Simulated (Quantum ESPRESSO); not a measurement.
# TiB2 (P6/mmm): the B K absorption edge, part 2 of 4

Aim: the near-edge shape at the B K edge of TiB2 (P6/mmm), and what the core hole does to it.

Quantum ESPRESSO 7.5; X-ray absorption near-edge structure, plane-wave PAW LDA, one-electron final states by a Lanczos continued fraction.

So far. Step 2 (The field without a hole): The mesh shows no gap, so the system is treated as a metal and the core electron is put at the Fermi level (neutral cell). Step 3 (Spectrum without a core hole, B atom 2): Main maxima below 24 eV (height): 3.1 eV (0.66), 7.1 eV (1.16), 11.0 eV (1.32), 13.1 eV (1.28), 14.6 eV (1.40) and 18.0 eV (2.26). A K edge sees empty p states on the absorber.

**6. The atom with a core hole**

Level of this step: all-electron atom with a core hole and its PAW potential, LDA, scalar-relativistic (Quantum ESPRESSO).

The frozen core must hold the hole, so the absorber gets a data set of its own.

B.lda-n-kjpaw-1sch.ld1.in reads:

```
&input
   title='B', zed=5., rel=1, iswitch=3, dft='PZ',
   config='1s1 2s2 2p1'
/
&inputp
   file_pseudopw='B.lda-n-kjpaw-1sch.UPF', author='',
   lpaw=.true.,
   pseudotype=3,
   lloc=-1,
   rcloc=1.2,
   which_augfun='PSQ',
   rmatch_augfun_nc=.true.,
   nlcc=.true.,
   new_core_ps=.true.,
   rcore=0.9,
   tm=.true.,
   zval=4,
   lgipaw_reconstruction=.true., use_paw_as_gipaw=.true.
/
4
2S  1  0  2.00  0.00  1.00  1.20  0.0
2S  1  0  0.00  3.00  1.00  1.20  0.0
2P  2  1  1.00  0.00  1.00  1.40  0.0
2P  2  1  0.00  1.50  1.00  1.40  0.0
```

Started as:

```sh
> ld1.x < B.lda-n-kjpaw-1sch.ld1.in > B.lda-n-kjpaw-1sch.ld1.out
```

The log of the run:

```text
     [... banner and references ...]
PAW data will be used for GIPAW calculation
     --------------------------- All-electron run ----------------------------

     B
     scalar relativistic calculation

     atomic number is  5.00
     dft =PZ   lsd =0 sic =0 latt =0  beta=0.20 tr2=1.0E-14
     Exchange-correlation= PZ
                           (   1   1   0   0   0   0   0)
     mesh =1059 r(mesh) = 101.04461 a.u. xmin = -7.00 dx = 0.01250
     1 Ry =  13.60569312 eV, c = 137.03599908

     n l     nl                  e(Ry)          e(Ha)          e(eV)
     1 0     1S 1( 1.00)       -17.0535        -8.5268      -232.0250
     2 0     2S 1( 2.00)        -1.7293        -0.8647       -23.5289
     2 1     2P 1( 1.00)        -1.3076        -0.6538       -17.7905

     final scf error:  4.4E-15 reached in  26 iterations

     Etot =     -33.644647 Ry,     -16.822323 Ha,    -457.758739 eV

     Ekin =      33.384661 Ry,      16.692330 Ha,     454.221450 eV
     Encl =     -75.747312 Ry,     -37.873656 Ha,   -1030.594678 eV
     Eh   =      13.238966 Ry,       6.619483 Ha,     180.125302 eV
     Exc  =      -4.520961 Ry,      -2.260481 Ha,     -61.510813 eV

     normalization and overlap integrals

     s(1S/1S) =  1.000000  <r> =   0.3121  <r2> =    0.1312  r(max) =   0.2051
     s(1S/2S) = -0.000100
     s(2S/2S) =  1.000000  <r> =   1.5801  <r2> =    2.9664  r(max) =   1.2720
     s(2P/2P) =  1.000000  <r> =   1.4946  <r2> =    2.7870  r(max) =   1.1086

     ------------------------ End of All-electron run ------------------------

     --------------------- Generating PAW atomic setup --------------------

      Generating local potential from pseudized AE potential:
      Matching radius rcloc =   1.2000

[...]
(   1   1   0   0   0   0   0)
     mesh =1059 r(mesh) = 101.04461 a.u. xmin = -7.00 dx = 0.01250
     1 Ry =  13.60569312 eV, c = 137.03599908

     n l     nl                  e(Ry)          e(Ha)          e(eV)
[...]
final scf error:  4.4E-15 reached in  26 iterations

     Etot =     -33.644647 Ry,     -16.822323 Ha,    -457.758739 eV

     Ekin =      33.384661 Ry,      16.692330 Ha,     454.221450 eV
     Encl =     -75.747312 Ry,     -37.873656 Ha,   -1030.594678 eV
     Eh   =      13.238966 Ry,       6.619483 Ha,     180.125302 eV
     Exc  =      -4.520961 Ry,      -2.260481 Ha,     -61.510813 eV

     normalization and overlap integrals

     s(1S/1S) =  1.000000  <r> =   0.3121  <r2> =    0.1312  r(max) =   0.2051
     s(1S/2S) = -0.000100
     s(2S/2S) =  1.000000  <r> =   1.5801  <r2> =    2.9664  r(max) =   1.2720
     s(2P/2P) =  1.000000  <r> =   1.4946  <r2> =    2.7870  r(max) =   1.1086

     ------------------------ End of All-electron run ------------------------

     ---------------------- Testing the pseudopotential ----------------------

     B
     scalar relativistic calculation

     atomic number is  5.00   valence charge is  4.00
     dft = SLA  PZ   NOGX NOGC   lsd =0 sic =0 latt =0  beta=0.20 tr2=1.0E-14
     mesh =1059 r(mesh) = 101.04461 xmin = -7.00 dx = 0.01250

     n l     nl             e AE (Ry)        e PS (Ry)    De AE-PS (Ry)
     1 0     2S   1( 2.00)       -1.72934       -1.72935        0.00001
     2 1     2P   1( 1.00)       -1.30758       -1.30759        0.00001

     eps = 4.6E-15  iter =  3

     Etot =     -33.644647 Ry,     -16.822323 Ha,    -457.758739 eV
     Etotps =   -11.680804 Ry,      -5.840402 Ha,    -158.925428 eV

     Ekin =       9.799723 Ry,       4.899861 Ha,     133.332021 eV
     Encl =     -22.224941 Ry,     -11.112471 Ha,    -302.385734 eV
     Ehrt =       5.265375 Ry,       2.632687 Ha,      71.639073 eV
     Ecxc =      -4.520960 Ry,      -2.260480 Ha,     -61.510788 eV
     (Ecc =      -0.176193 Ry,      -0.088096 Ha,      -2.397224 eV)

     ---------------------- End of pseudopotential test ----------------------
```

The job ended after 1 s (1 MPI rank of AMD EPYC 9R14 (Zen 4), shared host; peak memory 0.13 GiB).

**7. Supercell with XCH, B atom 2**

The holes are 5.2 Å apart. The excited electron is kept in the cell, where it fills the lowest empty states and screens the hole.

scf.in reads:

```
&control
   calculation='scf', prefix='x', pseudo_dir='../pp', outdir='tmp', tprnfor=.true.
/
&system
   ibrav=0, nat=18, ntyp=3, nbnd=68
   ecutwfc=57, ecutrho=560
   occupations='smearing', smearing='mv', degauss=0.015
/
&electrons
   conv_thr=1.8e-07, electron_maxstep=120
   mixing_beta=0.5
/
ATOMIC_SPECIES
Ti 1.0 Ti.lda-spn-kjpaw.UPF
B0 1.0 B.lda-n-kjpaw-1sch.UPF
B 1.0 B.lda-n-kjpaw.UPF
CELL_PARAMETERS angstrom
  0.00000000 5.24672831 0.00000000
  -4.54380000 -2.62336415 0.00000000
  0.00000000 0.00000000 6.45680000
ATOMIC_POSITIONS crystal
Ti   0.00000000 0.00000000 0.00000000
Ti   0.33333333 0.66666667 0.00000000
Ti   0.00000000 0.00000000 0.50000000
Ti   0.66666667 0.33333333 0.00000000
Ti   0.33333333 0.66666667 0.50000000
Ti   0.66666667 0.33333333 0.50000000
B0   0.00000000 0.66666667 0.25000000
B    0.33333333 0.33333333 0.25000000
B    0.00000000 0.66666667 0.75000000
B    0.66666667 0.00000000 0.25000000
B    0.33333333 0.33333333 0.75000000
B    0.66666667 0.00000000 0.75000000
B    0.33333333 0.00000000 0.25000000
B    0.66666667 0.66666667 0.25000000
B    0.33333333 0.00000000 0.75000000
B    0.00000000 0.33333333 0.25000000
B    0.66666667 0.66666667 0.75000000
B    0.00000000 0.33333333 0.75000000
K_POINTS automatic
6 6 4 0 0 0
```

Started as:

```sh
> OMP_NUM_THREADS=1 mpirun --oversubscribe --bind-to none -np 4 pw.x -nk 4 -in scf.in > scf.out
```

The log of the run:

```text
     [... banner and references ...]
[banner, memory and clock lines left out]
using ibrav=0 with symmetry is DISCOURAGED, use correct ibrav instead

     G-vector sticks info

     bravais-lattice index     =            0
     lattice parameter (alat)  =       9.9149  a.u.
     unit-cell volume          =    1038.7755 (a.u.)^3
     number of atoms/cell      =           18
     number of atomic types    =            3
     number of electrons       =       109.00
     number of Kohn-Sham states=           68
     kinetic-energy cutoff     =      57.0000  Ry
     charge density cutoff     =     560.0000  Ry
     scf convergence threshold =      1.8E-07
     mixing beta               =       0.5000
     number of iterations used =            8  plain     mixing
     Exchange-correlation= SLA  PZ   NOGX NOGC
                           (   1   1   0   0   0   0   0)

     celldm(1)=   9.914880  celldm(2)=   0.000000  celldm(3)=   0.000000
     celldm(4)=   0.000000  celldm(5)=   0.000000  celldm(6)=   0.000000

     crystal axes: (cart. coord. in units of alat)
               a(1) = (   0.000000   1.000000   0.000000 )
               a(2) = (  -0.866025  -0.500000   0.000000 )
               a(3) = (   0.000000   0.000000   1.230634 )

     reciprocal axes: (cart. coord. in units 2 pi/alat)
               b(1) = ( -0.577350  1.000000  0.000000 )
               b(2) = ( -1.154701  0.000000  0.000000 )
               b(3) = (  0.000000 -0.000000  0.812590 )

     PseudoPot. #1 for Ti:     Pseudo is Projector augmented-wave + core cor, Zval = 12.0

     ../pp/B.lda-n-kjpaw-1sch.UPF
     Pseudo is Projector augmented-wave + core cor, Zval =  4.0
[...]
negative rho (up, down):  3.581E-05 0.000E+00

     End of self-consistent calculation

          k = 0.0000 0.0000 0.0000 (  7499 PWs)   bands (ev):

   -41.3370 -41.3214 -41.2719 -41.2719 -41.2572 -41.2572 -18.2296 -18.1177
   -18.1177 -18.0270 -18.0016 -17.9848 -17.9848 -17.9690 -17.9666 -17.9666
   -17.9629 -17.9392 -17.9263 -17.9263 -17.6915 -17.6915 -17.6744 -17.6744
[...]
13.0692  13.0692  13.1251  14.0068  14.0068  14.7301  14.7301  15.4011
    15.4011  16.2348  16.2348  16.2949  16.3387  16.5574  16.8656  16.8656
    16.9092  16.9092  17.4760  17.4760

     [... bands of 20 further k-points ...]

     the Fermi energy is    15.2099 ev

!    total energy              =   -1215.36766432 Ry
     total all-electron energy =    -10802.413595 Ry
     estimated scf accuracy    <       0.00000003 Ry
     smearing contrib. (-TS)   =       0.00106087 Ry
     internal energy E=F+TS    =   -1215.36872520 Ry

     The total energy is F=E-TS. E is the sum of the following terms:
     one-electron contribution =    -165.93730232 Ry
     hartree contribution      =     145.64161195 Ry
     xc contribution           =    -147.66882238 Ry
     ewald contribution        =    -622.50714871 Ry
     one-center paw contrib.   =    -424.89706374 Ry

     convergence has been achieved in  12 iterations

     negative rho (up, down):  3.581E-05 0.000E+00

     Forces acting on atoms (cartesian axes, Ry/au):

     atom    1 type  1   force =     0.00260546    0.00150426   -0.00179451
     atom    2 type  1   force =    -0.00000000   -0.00300853   -0.00179451
     atom    3 type  1   force =     0.00260546    0.00150426    0.00179451
[...]
atom   17 type  3   force =     0.00000000    0.00246061   -0.00000000
     atom   18 type  3   force =    -0.00213095   -0.00123031    0.00000000

     Total force =     0.053852     Total SCF correction =     0.000731

     XML data file, charge density, pseudopotentials, collected wavefunctions
```

Run time: 63 s. Hardware: 4 MPI ranks; peak memory 0.43 GiB; 4.2 min of CPU time.

Energy with the hole: -146974.324 eV, cores included.

(Continued in part 3 of 4.)

[Banner, clock and machine lines of the logs are left out without a mark of their own.]

[Logs are printed without paths, hosts, clocks, repeated set-up lines and the standing remarks that a program may print on its own settings, such as how far it seeks lower states.]

[Hosts, paths, dates, database ids (printed as entryN), source tags and the programs' standing remarks are cut or masked in the printed files.]

[Lists of maxima count a maximum above −3 eV only where it reaches 4 % of the highest in the window and stands out from its surroundings by 2 % of it (1.5 % where it reaches 55 %); shoulders and weaker maxima are passed over, and of the rest the first, up to two pre-edge ones and the few strongest are named.]
